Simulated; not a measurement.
## Amorphous P2O5: valence band and core levels

Wanted: XPS lines and valence band of amorphous P2O5, from a random start taken through short hot and cool dynamics.

Calculated with an electronic-structure code; DFT, PBEsol, plane-wave PAW, scalar-relativistic; PAW set soft_1.

### 1. The starting structure

The cell holds 28 atoms: 8 P and 20 O. Cell: a = 7.429 Å, b = 7.429 Å, c = 7.429 Å, α = 90.0°, β = 90.0°, γ = 90.0°. How the cell was made: glass; density 2.3 g/cm³; hottest run set to 2200 K; random start, relaxed, three short dynamics runs, relaxed.

### 2. Relaxation

Random starting positions are first pushed apart, with loose settings.

Contents of input.yaml:

```yaml
crystal:
  lattice:
    - [7.4285031049, 0.0, 0.0]
    - [0.0, 7.4285031049, 0.0]
    - [0.0, 0.0, 7.4285031049]
  atoms:
    - { symbol: P, position: [0.9430561056, 0.5113275528, 0.9762437057] }
    - { symbol: P, position: [0.0808360239, 0.607355832, 0.3764865844] }
    - { symbol: P, position: [0.801901207, 0.1745278161, 0.8716352742] }
    - { symbol: P, position: [0.5439414008, 0.9022150797, 0.4771535238] }
    - { symbol: P, position: [0.4304962777, 0.7889467175, 0.9841529999] }
    - { symbol: P, position: [0.1776925858, 0.6088516168, 0.7048647456] }
    - { symbol: P, position: [0.4978675988, 0.493619834, 0.5002261893] }
    - { symbol: P, position: [0.1707298194, 0.2213516599, 0.9625074113] }
    - { symbol: O, position: [0.8842230516, 0.3822918262, 0.7394732431] }
    - { symbol: O, position: [0.0419680372, 0.9150572012, 0.5371708512] }
    - { symbol: O, position: [0.8202678035, 0.2759382576, 0.3761238132] }
    - { symbol: O, position: [0.3480437189, 0.9724396677, 0.4294598829] }
    - { symbol: O, position: [0.4996927405, 0.95597893, 0.9031955884] }
    - { symbol: O, position: [0.3950105103, 0.3073579197, 0.8070479361] }
    - { symbol: O, position: [0.1074715899, 0.3921889137, 0.8764338172] }
    - { symbol: O, position: [0.9176424148, 0.2334762687, 0.0787201505] }
    - { symbol: O, position: [0.7877274985, 0.6217780654, 0.2375048176] }
    - { symbol: O, position: [0.5058931942, 0.0714182221, 0.7000873205] }
    - { symbol: O, position: [0.3354824998, 0.6340865264, 0.5682609351] }
    - { symbol: O, position: [0.6171147571, 0.0633796207, 0.225141601] }
    - { symbol: O, position: [0.0719045608, 0.3832978498, 0.4810084938] }
    - { symbol: O, position: [0.5003297121, 0.597465841, 0.9348783961] }
    - { symbol: O, position: [0.693893127, 0.3226172175, 0.7552872255] }
    - { symbol: O, position: [0.182980806, 0.2848126024, 0.2919408223] }
    - { symbol: O, position: [0.2861330539, 0.5017994027, 0.8984547502] }
    - { symbol: O, position: [0.1129725553, 0.8969057816, 0.9697327317] }
    - { symbol: O, position: [0.084894457, 0.9398241869, 0.2414614868] }
    - { symbol: O, position: [0.9631421219, 0.2320746092, 0.5353848648] }
kpoints:
  mp_grid: { grid: [1, 1, 1] }
scf:
  occupations: { method: fermi_dirac, width: 0.1 }
  n_extra_bands: 20
hamiltonian:
  xc: pbesol
  pseudopotentials: { kind: paw, paw: { folder: soft_1 }, xc_functional: pbe }
output:
  forces: true
basis:
  ecutwfc: 320
relax:
  f_tol: 0.2
  max_steps: 25
```

The run is started by

```bash
> dft run input.yaml --threads 8 --pin off --max-ram 23552MiB --backend cpu --events-out ev --progress --plain --runs-dir out
```

Numbers of over 12 decimals in the logs are rounded to 6 here.

Output:

```text
Warning: basis.ecutwfc = 320 eV is below the records' recommended 420 eV, and the density's cutoff is lower with it unless basis.ecutrho_ratio is high enough to keep the records' density cutoff: compare with a run at a higher cutoff
scf.n_extra_bands = 20 over 80 filled bands (N_el = 160.0): the run solves 100 bands
Engine: dft, aarch64-unknown-linux-gnu
Pseudopotentials: kind: paw
Pseudopotential: P, paw, valence charge 5, recommended cutoff 420 eV (normal), soft_1/P.paw
Pseudopotential: O, paw, valence charge 6, recommended cutoff 420 eV (normal), soft_1/O.paw
Functional definition: PBEsol
  exchange = pbesol_x
  correlation = pbesol_c
Crystal: 28 atoms, lattice volume = 409.925 Å³
Basis set: ecut = 320 eV, 5377 PW (Γ), exchange–correlation on 90×90×90 points (8 copies of the dense FFT grid, shifted against one another)
Bands: 100, of which v1, the nominal top of the filled ones, is band 80 counted from 1 (79 counted from 0)
Symmetry: 1 space group operations
Space group: P1 (ITA 1), of the structure as read, at distance tolerance 7.4e-5 Å
k-points: 1
Non-local potential: P, projectors of the file, l = 0: 2, l = 1: 2, l = 2: 1
Non-local potential: O, projectors of the file, l = 0: 2, l = 1: 2, l = 2: 1
PAW form: soft (Blöchl's): semilocal exchange-correlation on the pseudo side does not see the compensation charge
PAW frozen core: P, regenerated for the run's functional, and the local potential with it (the file was generated under x = pbe(κ = 0.804, μ = 0.219515), c = pbe(β = 0.066725))
PAW frozen core: O, regenerated for the run's functional, and the local potential with it (the file was generated under x = pbe(κ = 0.804, μ = 0.219515), c = pbe(β = 0.066725))
PAW one-centre angular grid: P, 110 points (default); XC on 64 Gauss nodes
PAW one-centre angular grid: O, 110 points (default); XC on 64 Gauss nodes
Initial density: superposition of atomic densities (chi_scale 0.1, normalization cell), built separately for each of the 3 bonded fragments (scf.initial_density.interfragment_charge_transfer: auto; true builds it for the cell as a whole; a typed value also counts as a typed key of the start: scf.initial_density.chi_scale says what that changes, if anything)
Initial wavefunctions: pseudopotential atomic-orbital guess
Functional: x = pbesol(κ = 0.804, μ = 0.123457), c = pbesol(β = 0.046)
SCF iter   1: F=—  HF=-17081.181052 eV  |F-HF|=—  |Δ(HF+E_count)|=         —  Δρ=1.51e-1  dr2=1.91e2  ethr=3.10e-3  ⟨swp⟩=8.0  Hψ=511  notcnv=0
preconditioner: auto → LDOS  [insulator: Δε(μ)=0.303 eV  Ē_g=9.866 eV  σ=0.100 eV  W_gap=0.64  n_scr=80 (ndim 8)  ℏωp=22.9 eV  f_vac=0.085  D(μ)=6.84/eV (n_scr^D=32)  ε∞_Penn≈6.4  β→1.0]
[...]
relax step   5: F+E_penalty+E_count = -17086.93187073 eV  Δ(F+E_penalty+E_count) = -4.908e0 eV  max|allowed force component| = 4.387e0 eV/Å  Δτ_max = 0.1930 Å  (9 SCF iters, dr2 threshold 1.00e-4 eV, accepted)
relax step  10: F+E_penalty+E_count = -17102.94655361 eV  Δ(F+E_penalty+E_count) = -1.728e0 eV  max|allowed force component| = 2.505e0 eV/Å  Δτ_max = 0.1947 Å  (9 SCF iters, dr2 threshold 1.00e-4 eV, accepted)
relax step  15: F+E_penalty+E_count = -17109.05372147 eV  Δ(F+E_penalty+E_count) = -1.070e0 eV  max|allowed force component| = 2.163e0 eV/Å  Δτ_max = 0.1956 Å  (10 SCF iters, dr2 threshold 1.00e-4 eV, accepted)
relax step  20: F+E_penalty+E_count = -17115.20527363 eV  Δ(F+E_penalty+E_count) = -1.272e0 eV  max|allowed force component| = 2.427e0 eV/Å  Δτ_max = 0.2000 Å  (8 SCF iters, dr2 threshold 1.00e-4 eV, accepted)
relax step  25: F+E_penalty+E_count = -17120.04147385 eV  Δ(F+E_penalty+E_count) = -6.486e-1 eV  max|allowed force component| = 1.392e0 eV/Å  Δτ_max = 0.1950 Å  (12 SCF iters, accepted)
Step failed. What follows is not a result of the run: it is the report of the last solve that finished, which converged after 12 SCF iterations.
Free energy (F): -17120.041474 eV
Harris-Foulkes:  -17120.041474 eV  (|F-HF|=3.97e-8)
Internal energy: -17120.014844 eV  (E = F + TS)
E sigma→0 (E₀):  -17120.028159 eV
Entropy (-TS):   -0.026629 eV (-0.951 meV/atom)
Fermi energy:    3.082042 eV
--- Per-component energies (eV) ---
  E_band       = -1009.622362
  E_kinetic    = 3991.150954
  E_local      = -11752.540039  (includes V_loc(G=0)·N_el)
  E_nonlocal   = 1267.550383
  E_hartree    = 4352.016551
  E_xc         = -1997.717399
  E_vxc        = -2309.712094  (∫ρ·V_xc dr)
  E_paw        = -7468.794204  (= ΣΔE_a)
  E_vpaw       = -910.140554  (= ΣTr[D̂ρ^β])
  E_aug_tail   = 0.042130  (compensation charges beyond the density's cutoff)
  E_ewald      = -5512.797748
  E_core_change = 1.074527  (= ΣΔE_core)
  E_smearing   = -0.026629  (= −TS)
  E_closure    = -0.000000  (closes the sum)
  Σ components = -17120.041474   (vs F -17120.041474, Δ=0.00e0)
--- Forces (eV/Å), atoms counted from 1 ---
  atom   1  P     -0.32783134    -0.08020382     0.09398498
  atom   2  P     -0.51927984     1.27597918     0.41647732
  atom   3  P     -0.11278080    -0.38473246    -0.49038008
  atom   4  P     -0.05650206     0.73491300     0.01422416
  atom   5  P      0.12091864    -0.56887155    -0.96867486
  atom   6  P      0.37784134     0.00762571     0.40340629
  atom   7  P     -0.05367369    -0.04785006     0.35269891
  atom   8  P     -0.24651176    -0.35676796    -0.27809303
[...]
atom  25  O     -0.21648412     0.02508494     0.03534187
  atom  26  O     -0.04325212     0.13836830     0.18455621
  atom  27  O      0.22974566     0.22953507    -0.10746630
  atom  28  O      1.39229838     0.17956042     0.08104739
  max |Σ_I F_I| component: 1.77e-4 eV/Å
End of that report.
Error: geometry relaxation did not converge after 25 steps: max|allowed force component| = 1.39e0 eV/Å (threshold 2.0e-1). Raise `relax.max_steps` over both its present limit and 25, loosen `relax.f_tol`, or start from a geometry closer to equilibrium. Where this run's directory can be resumed (`checkpoint.write`), a resume goes on for up to `relax.max_steps` more
```

Wall time 19 s (8 threads of Arm Neoverse V1, shared host); peak memory 0.39 GiB.

No converged result was reached; the numbers in the log don't describe the system.

The program's message: “Error: geometry relaxation did not converge after 25 steps: max|allowed force component| = 1.39e0 eV/Å (threshold 2.0e-1). Raise `relax.max_steps` over both its present limit and 25, loosen `relax.f_t …”

(Continued in part 2 of 7.)

[Logs are printed without paths, hosts, clocks, repeated set-up lines and the standing remarks that a program may print on its own settings, such as how far it seeks lower states.]

[Hosts, paths, dates, database ids (printed as entryN), source tags and the programs' standing remarks are cut or masked in the printed files.]

[Maps of the electrostatic potential energy from the program leave out the sawtooth potential of an applied field or a dipole correction, so their vacuum need not be flat; work functions include it.]
